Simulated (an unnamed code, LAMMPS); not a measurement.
# Liquid (Cs,Li)Cl at 1300 K (106 atoms): cost and accuracy of settings, part 3 of 3

One fixed geometry of liquid (Cs,Li)Cl at 1300 K (106 atoms) is solved on a ladder of settings. A setting counts as converged where the r.m.s. difference of forces stays under 1 % of the r.m.s. force.

unnamed code; Kohn-Sham DFT, PBE, PAW (set soft_2), plane waves.

The cell: 12 Cs, 41 Li and 53 Cl. The network of bonds at the start is that of the classical potential that made the cell. The ion parameters were fitted for water, not for melts. Sampling is at Γ alone, for a cell whose shortest periodic width is 15 Å. The levels lack spin–orbit coupling.

So far. Step 7 (Accuracy high): Forces differ from the reference by 0.003 meV/Å r.m.s., 9.0e-4 % of their size. Step 8 (Another try, on a changed input): The fault in the input: an unknown functional (hamiltonian.xc = "scan0x"). The fix is to type the functional by a name that the program lists.

**9. Changed: scf.eigensolver.kind = "davidson"**

Changed here: scf.eigensolver.kind = "davidson".

This step: Kohn-Sham DFT, PBE, PAW (set soft_2), plane waves (unnamed code).

The input, input.yaml:

```yaml
crystal:
  lattice:
    - [14.9841, 0.0, 0.0]
    - [0.0, 14.9841, 0.0]
    - [0.0, 0.0, 14.9841]
  atoms:
    [... the 106 atom lines of step 3 ...]
kpoints:
  mp_grid: { grid: [1, 1, 1], shift: [0.0, 0.0, 0.0] }
hamiltonian:
  xc: pbe
scf:
  occupations: { method: fermi_dirac, width: 0.05 }
  eigensolver: { kind: davidson }
output:
  forces: true
  stress: true
  populations: true
  dos:
    method: { smearing: { sigma: 0.15 } }
    de: 0.1
    projected: { site_lists: { Cl: [Cl], Cs: [Cs], Li: [Li] } }
  eigenvalues: true
```

The run is started by

```bash
$ dft run input.yaml --threads 8 --pin off --max-ram 15872MiB --backend cpu --events-out ev --progress --plain --runs-dir out
```

Numbers of over 12 decimals in the logs are rounded to 6 here.

The log of the run:

```text
[...]
Crystal: 106 atoms, lattice volume = 3364.279 Å³
Basis set: ecut = 420 eV, 65699 PW (Γ), exchange–correlation on 216×216×216 points (8 copies of the dense FFT grid, shifted against one another)
Bands: 407, of which v1, the nominal top of the filled ones, is band 301 counted from 1 (300 counted from 0)
Symmetry: 1 space group operations
[...]
k-points: 1
[...]
SCF iter   1: F=—  HF=-133833.105481 eV  |F-HF|=—  |Δ(HF+E_count)|=         —  Δρ=8.27e-4  dr2=7.34e-2  ethr=1.77e-3  ⟨swp⟩=15.0  Hψ=2366  notcnv=0
[...]
SCF iter   7: F=—  HF=-133833.130088 eV  |F-HF|=—  |Δ(HF+E_count)|=   9.81e-7  Δρ=1.73e-6  dr2=1.71e-7  ethr=4.55e-10  ⟨swp⟩=4.0  Hψ=884  notcnv=0  defer=3
SCF iter   8: F=-133833.130088 eV  HF=-133833.130088 eV  |F-HF|=1.08e-8  |Δ(HF+E_count)|=   5.76e-8  Δρ=6.72e-7  dr2=2.50e-8  ethr=2.84e-11  ⟨swp⟩=5.0  Hψ=918  notcnv=0  defer=1
SCF 1 converged in 8 iterations: F = -133833.130088 eV  dr2 = 2.50e-8
  Residual-converged pass: ⟨swp⟩=3.0  Hψ=711  notcnv=0  max |occ|·‖R‖ = 6.4e-6 eV (tolerance 6.7e-6 eV)  dr2=2.62e-8  dr2_onsite=8.19e-10  max |Δocc| = 4.0e-21
[...]
SCF converged after 8 iterations
Free energy (F): -133833.130088 eV
[...]
Internal energy: -133833.130088 eV  (E = F + TS)
E sigma→0 (E₀):  -133833.130088 eV
Fermi energy:    1.856819 eV
[...]
Σ components = -133833.130088   (vs F -133833.130088, Δ=0.00e0)
--- Forces (eV/Å), atoms counted from 1 ---
  atom   1  Cs     0.68831468    -0.30976251    -0.55855738
  atom   2  Cs     0.19261275     0.05170878     0.05030468
  atom   3  Cs    -0.80076052     0.78692357     0.48097616
  atom   4  Cs     0.10369755     0.04769643     1.18793379
[...]
atom 106  Cl    -0.03340577    -0.10607082    -0.17147968
  max |Σ_I F_I| component: 1.62e-5 eV/Å
--- Stress (GPa, compression-positive) ---
       -0.396444      -0.027025      -0.205403
       -0.027025      -0.863551       0.255736
       -0.205403       0.255737      -0.428725
  P = ⅓ Tr σ = -0.5629 GPa (-5.629 kbar)
--- Band table (eV) ---
[...]
--- Löwdin populations: 106 sites ---
  site symbol       q [e]
     0     Cs      8.1433
     1     Cs      8.1397
     2     Cs      8.1687
[...]
105     Cl      7.6974
  spilling = 0.005741 (of n_electrons = 602.000000)
```

Wall time 61 s (8 threads of AMD EPYC 7R43, shared host); peak memory 4.3 GiB.

Forces differ from the reference by 0.004 meV/Å r.m.s., 0.0011 % of their size, well within a tolerance of 1 %. It took 61 s and 8 cycles; the reference's time can't be set against it, since the two runs asked for unlike analyses.

**10. The ladder side by side**

Each row is set against the plane-wave reference (Kohn-Sham DFT, PBE, PAW (set soft_2), plane waves; r.m.s. force component 0.348 eV/Å). Energies are set beside the reference only for runs with its functional, potentials and electron count. The program adds a Pulay correction for the finite basis to its stress, so pressure follows the cutoff otherwise than in a code without one. Times are for 8 threads of AMD EPYC 7R43, shared host. The reference's time includes ELF and grids, which some other runs skip.

```
                                          run  Δ force, r.m.s. (meV/Å)  share of r.m.s. force (%)  Δ energy (meV/atom)  Δ pressure (GPa)  Δ gap (eV)  cycles   time  host memory (GiB)
                                    reference                        -                          -                    -                 -           -       8   42 s                4.2
                     support functions medium                    0.134                     0.0386              -0.0479           -1.0e-4     -8.0e-4      17  3 min                4.6
charge -1 (smearing 0.025 eV, spin polarised)                     37.6                       10.8                    -                 -           -      14   79 s                7.1
                                cutoff 200 eV                     15.6                       4.49                  296            0.0753     -0.0067       8   14 s                1.7
                                accuracy high                    0.003                     9.0e-4                    0                 0           0       9   48 s                4.4
            scf.eigensolver.kind = "davidson"                    0.004                     0.0011                    0                 0           0       8   61 s                4.3
```

**11. What the reference run shows**

With the settings judged, the reference run is read for its physics.

Length of the force by element:

```
element  coordination  atoms  mean length of the force (eV/Å)  spread   least   most
     Cl           all     53                            0.593   0.297   0.108   1.60
     Cs           all     12                            0.721   0.380   0.206   1.38
     Li           all     41                            0.380   0.180  0.0553  0.799
```

Löwdin charges by element (they lack the spilled electrons, 0.033 e an atom on average):

```
element  coordination  atoms  mean charge (e)  spread   least    most
     Cl           all     53           -0.680  0.0205  -0.742  -0.641
     Cs           all     12            0.841  0.0134   0.818   0.862
     Li           all     41            0.717  0.0181   0.698   0.773
```

Density of states as counts of states in windows of 1 eV (from the Fermi level), total and the larger projections:

| from (eV) | to (eV) | total | Cl p | Cs p | Li s |
| --- | --- | --- | --- | --- | --- |
| -14 | -13 | 3.0 | 0.0 | 0.0 | 0.1 |
| -13 | -10 | 0.0 | 0.0 | 0.0 | 0.0 |
| -10 | -9 | 12.1 | 0.2 | 11.8 | 0.0 |
| -9 | -8 | 55.3 | 2.1 | 52.6 | 0.1 |
| -8 | -7 | 4.5 | 0.2 | 4.3 | 0.0 |
| -7 | -6 | 0.0 | 0.0 | 0.0 | 0.0 |
| -6 | -5 | 0.1 | 0.1 | 0.0 | 0.0 |
| -5 | -4 | 63.9 | 59.0 | 0.4 | 3.3 |
| -4 | -3 | 148.1 | 141.1 | 1.3 | 3.0 |
| -3 | -2 | 101.1 | 98.2 | 0.8 | 0.7 |
| -2 | -1 | 4.8 | 4.7 | 0.0 | 0.0 |
| -1 | 1 | 0.0 | 0.0 | 0.0 | 0.0 |
| 1 | 2 | 2.0 | 0.0 | 0.0 | 0.9 |
| 2 | 3 | 11.7 | 0.7 | 0.1 | 5.0 |
| 3 | 4 | 51.6 | 2.1 | 0.1 | 14.3 |
| 4 | 5 | 74.4 | 1.9 | 0.1 | 13.8 |

Between -26 and -14 eV lie 127 more states.

The stored curve holds about 520 of the 602 electrons; the rest, give or take the few that broadening carries across the Fermi level, lie in deeper levels below its range.

The levels nearest the highest filled one (over half full), pooled over k-points and spins:

| level less the highest filled one (eV) | occupation |
| --- | --- |
| -0.356 | 2 |
| -0.349 | 2 |
| -0.276 | 2 |
| -0.199 | 2 |
| -0.175 | 2 |
| 0 | 2 |
| 3.57 | 0 |
| 4.16 | 0 |
| 4.34 | 0 |
| 4.48 | 0 |
| 4.59 | 0 |
| 4.68 | 0 |

Electrostatic potential energy in the bc plane at fractional x = 0.316, with atoms of Cs and Li and Cl within 0.2 Å of it. With pseudopotentials it is smooth inside the atoms' cores, unlike the true potential.

Ten even steps from '0' (-32 eV) to '9' (6 eV), each cell a mean:
```
489999997211599999999999999987544579984000
899888999989999999999999999999989999998656
999888999999999999999999999999988899999999
999999999999999999988999999999721269999899
853589999999986788877899999999500058998889
710169988899975688877899999999875689999999
976689842378999999999987789999999999999999
999999742368999999999820016999999999999999
999999988889999999999820016999999999997557
899999888899999999999986689999999999972003
999888876899999999999999999999999999985336
999999988999877788999999999999999999999999
999999999997532236899999999876789999999999
789999999986322225899999998400049999988656
258999999998532247899999998400049999874222
247999999999887788999999999976799999862233
368999987689999999999999999999999999985322
889999973268999999999999999999999999998877
999999997789999999999999999999999999999999
999999999988999999999999999999999999999999
999999999989999999999999999999888999999999
999999999999999999999999999987544578999999
999999998534799999999999999973233247999878
599999994000289999988999999873233247985100
```
Columns run along b (15.0 Å; values clipped at the 3rd and 97th percentile), rows up along c (15.0 Å). Atoms in or near the plane, at fractional coordinates: Cs at (0.97, 0.36), Cs at (0.75, 0.04), Li at (0.20, 0.70), Cl at (0.57, 0.66), Cl at (0.69, 0.41), Cl at (0.96, 0.99), Cl at (0.25, 0.01).

Valence density in the bc plane at fractional x = 0.316, with atoms of Cs and Li and Cl within 0.2 Å of it. It is the smooth field of the valence electrons, not physical close to the nuclei.

Ten steps, logarithmic in the rise over the least value, from '0' (0.0 e/Å³) to '9' (3.0 e/Å³), each cell a mean:
```
753111246888753111223211000135677643357888
542111123555421001122211100012333321235777
222211001111111111111111111112455542212333
344432100001234432110011111124688875311112
677764210013467654322111111125788875311124
788875321123567764322222221123567653211124
567654379832345543212456664211233321101123
333322279831122211123688887421000001123333
421112233321100000013688887421000001356776
532123456542100000012456764210000012468888
531124567643211110000122321100000012357877
211113455543345542100000011222221001134443
210001222234677775310000123567653100011222
532000000135777776410000135787875310124566
764100001124677765310000135788875211247777
774211123333344432100000013566653111357756
753112456764321111100000001222211111246777
321012467875321111100000000000001123333444
000002356664311111100000000000001244432111
000000123332110110000000000000011234432100
000000011221100000000000000012333322211000
100000013444321000000000111135677653111222
431000246787642100011110011257766764334565
753101357878863111222211001257766764357888
```
Columns run along b (15.0 Å), rows up along c (15.0 Å). Atoms in or near the plane, at fractional coordinates: Cs at (0.97, 0.36), Cs at (0.75, 0.04), Li at (0.20, 0.70), Cl at (0.57, 0.66), Cl at (0.69, 0.41), Cl at (0.96, 0.99), Cl at (0.25, 0.01).

Mean Löwdin charges: Cl -0.68, Cs +0.84, Li +0.72 e (they miss 0.57 % of the electrons, so they add up to more than the cell's charge). The largest share in the top eV of filled states is Cl p (98 % of the projected weight), and in the lowest eV of empty states Li s (48 % of the projected weight).

**12. Local order**

These statistics describe the geometry on which the runs were made.

Density 1.85 g/cm³, 31.74 Å³ an atom.

g(r), total and by pair (bins of 0.2 Å):

| r (Å) | total | Cl-Cl | Cl-Li | Cl-Cs | Li-Li | Li-Cs | Cs-Cs |
| --- | --- | --- | --- | --- | --- | --- | --- |
| 2.20 | 0.60 | 0.00 | 1.57 | 0.00 | 0.00 | 0.00 | 0.00 |
| 2.40 | 2.41 | 0.00 | 6.22 | 0.00 | 0.00 | 0.00 | 0.00 |
| 2.60 | 1.38 | 0.00 | 3.56 | 0.00 | 0.00 | 0.00 | 0.00 |
| 2.80 | 0.90 | 0.00 | 2.15 | 0.00 | 0.40 | 0.00 | 0.00 |
| 3.00 | 0.66 | 0.00 | 0.82 | 1.88 | 0.88 | 0.00 | 0.00 |
| 3.20 | 0.90 | 0.46 | 0.60 | 3.92 | 0.77 | 0.00 | 0.00 |
| 3.40 | 0.82 | 0.73 | 0.44 | 2.38 | 1.37 | 0.00 | 0.00 |
| 3.60 | 1.04 | 1.31 | 0.43 | 1.48 | 2.24 | 0.43 | 0.00 |
| 3.80 | 1.08 | 2.37 | 0.30 | 0.87 | 1.10 | 1.30 | 0.00 |
| 4.00 | 1.24 | 2.08 | 0.34 | 1.04 | 1.78 | 2.06 | 1.15 |
| 4.20 | 1.00 | 1.63 | 0.42 | 1.08 | 0.98 | 1.54 | 2.08 |
| 4.40 | 1.16 | 1.44 | 0.76 | 0.55 | 1.89 | 1.42 | 2.83 |
| 4.60 | 1.09 | 1.48 | 0.70 | 0.20 | 1.43 | 2.32 | 0.91 |
| 4.80 | 0.99 | 1.08 | 0.86 | 0.64 | 1.18 | 1.29 | 1.61 |
| 5.00 | 0.89 | 0.92 | 0.93 | 0.68 | 0.83 | 0.88 | 1.46 |
| 5.20 | 1.01 | 0.89 | 1.11 | 0.77 | 0.94 | 1.30 | 1.35 |
| 5.40 | 0.93 | 0.56 | 1.33 | 1.01 | 0.27 | 1.32 | 0.63 |
| 5.60 | 0.98 | 0.72 | 1.52 | 0.47 | 0.45 | 0.96 | 0.61 |
| 5.80 | 1.09 | 0.80 | 1.55 | 0.81 | 0.76 | 0.73 | 1.65 |
| 6.00 | 0.89 | 0.58 | 1.19 | 0.87 | 0.84 | 0.53 | 0.52 |
| 6.20 | 0.99 | 0.84 | 1.21 | 1.27 | 0.79 | 0.57 | 0.48 |
| 6.40 | 1.05 | 0.82 | 0.99 | 1.84 | 1.04 | 0.99 | 0.91 |
| 6.60 | 0.98 | 0.85 | 0.74 | 1.35 | 1.46 | 1.12 | 0.86 |
| 6.80 | 1.01 | 1.01 | 1.00 | 1.33 | 0.79 | 1.11 | 0.39 |
| 7.00 | 0.92 | 0.97 | 0.93 | 1.11 | 0.91 | 0.50 | 0.75 |
| 7.20 | 1.08 | 1.20 | 0.96 | 1.17 | 1.39 | 0.69 | 0.72 |
| 7.40 | 1.02 | 1.27 | 0.81 | 1.03 | 1.02 | 1.15 | 1.36 |

Bonds by pair of elements; cutoffs follow the first minimum of g(r), held within bounds set by covalent radii, and pairs that aren't listed don't count as bonded:

```csv
pair A-B,cutoff (Å),bonds,mean length (Å),spread (Å),shortest (Å),B about A,A about B
Cl-Li,3.06,146,2.54,0.199,2.23,2.75,3.56
Cl-Cs,4.05,60,3.40,0.296,2.94,1.13,5
```

The cutoffs for Cl-Li and Cl-Cs fall short of the minimum of g(r), so counts run low and odd coordinations can be artefacts.

How many atoms have how many bonded neighbours:

```
element  mean  2   3   4   5  6
     Cl  3.89  0  16  27  10  0
     Cs     5  0   1   3   3  5
     Li  3.56  2  16  21   2  0
```

First main peaks of g(r), for some of the pairs, lie near 3.8 Å (Cl-Cl), 2.4 Å (Cl-Li), 3.2 Å (Cl-Cs) and 4.5 Å (Cs-Cs).

A closer look about Cs6, one of the 12 Cs atoms: 12 atoms, nearest first, numbered in the order of the input, with positions taken from that point.

```csv
atom,x,y,z,distance (Å),bonds,Löwdin charge (e),Fx,Fy,Fz (eV/Å)
Cs6,0.00,0.00,0.00,0.00,5,0.86,0.08,-0.13,-0.58
Cl60,2.62,-1.43,-0.08,2.98,4,-0.68,1.33,-0.77,0.45
Cl101,-1.61,2.21,1.26,3.01,4,-0.72,-0.69,0.57,-0.80
Cl56,-2.69,-1.86,-0.44,3.30,5,-0.68,-0.14,-0.68,-0.57
Cl78,0.88,-2.03,-2.66,3.46,4,-0.68,-0.38,-0.63,-0.26
Cl104,2.98,1.35,-2.01,3.84,5,-0.70,0.00,-0.93,-0.78
Li23,-1.59,-2.65,-2.37,3.89,3,0.71,0.44,0.07,-0.12
Cs9,-3.59,-0.53,2.18,4.24,6,0.83,-0.54,0.47,0.53
Li37,4.24,0.25,-0.18,4.25,3,0.71,-0.10,0.08,-0.34
Cl63,-1.26,-2.46,3.35,4.34,4,-0.67,0.20,-0.14,0.15
Li31,-1.59,-3.84,1.42,4.39,5,0.71,-0.04,-0.43,-0.15
Cs4,-0.37,2.12,3.92,4.47,4,0.85,0.10,0.05,1.19
```

The column of bonds counts only the pairs Cl-Li within 3.06 Å, Cl-Cs within 4.05 Å; other neighbours, such as metal atoms beside each other in a compound, aren't counted, and periodic images can show an atom twice.

**13. Summary of results**

```yaml
free_energy_per_atom: -1262.5767 eV/atom
pressure: -0.5629 GPa
r_m_s_force_component: 0.3479 eV/Å
spacing_of_highest_filled_and_lowest_empty_level: 3.571 eV
wall_time_of_the_6_dft_runs: 7 min
```

Tightening the reference moves its forces by 9.0e-4 % with the preset high at the same cutoff, within the tolerance. No finished run tests a higher cutoff or a denser k-mesh on its own, so convergence there is open. Of the other numerical variants, scf.eigensolver.kind = "davidson" (0.0011 %) and support functions medium (0.039 %) stay within 1 % of the reference; cutoff 200 eV (4.5 %) lies over 1 %. At 106 atoms the run with support functions medium takes roughly 4.2 times the time of plane waves (whose run also made extra analyses, so the like-for-like ratio is larger), in 17 SCF cycles against 8. Differences between support functions and plane waves include what basis error the plane-wave run still has.

In the run with charge -1 (smearing 0.025 eV, spin polarised): the moment of 0.48 μB falls short of a whole electron because smearing spreads the odd electron over both spins. In the reference run: between filled and empty levels lie 3.57 eV (at Γ alone); a semilocal functional tends to put such gaps too low. In a disordered cell it changes from sample to sample and from frame to frame.

**Limits.** In the spin-polarised runs the search for a state of lower energy was switched off. The force components of 0.35 eV/Å r.m.s. hold both thermal displacement and the mismatch between the potential that made the cell and DFT. The pressure of a single frame lacks the kinetic term. Charged cells carry a uniform neutralising background, with no correction for images.

[Logs are printed without paths, hosts, clocks, repeated set-up lines and the standing remarks that a program may print on its own settings, such as how far it seeks lower states.]

[Hosts, paths, dates, database ids (printed as entryN), source tags and the programs' standing remarks are cut or masked in the printed files.]
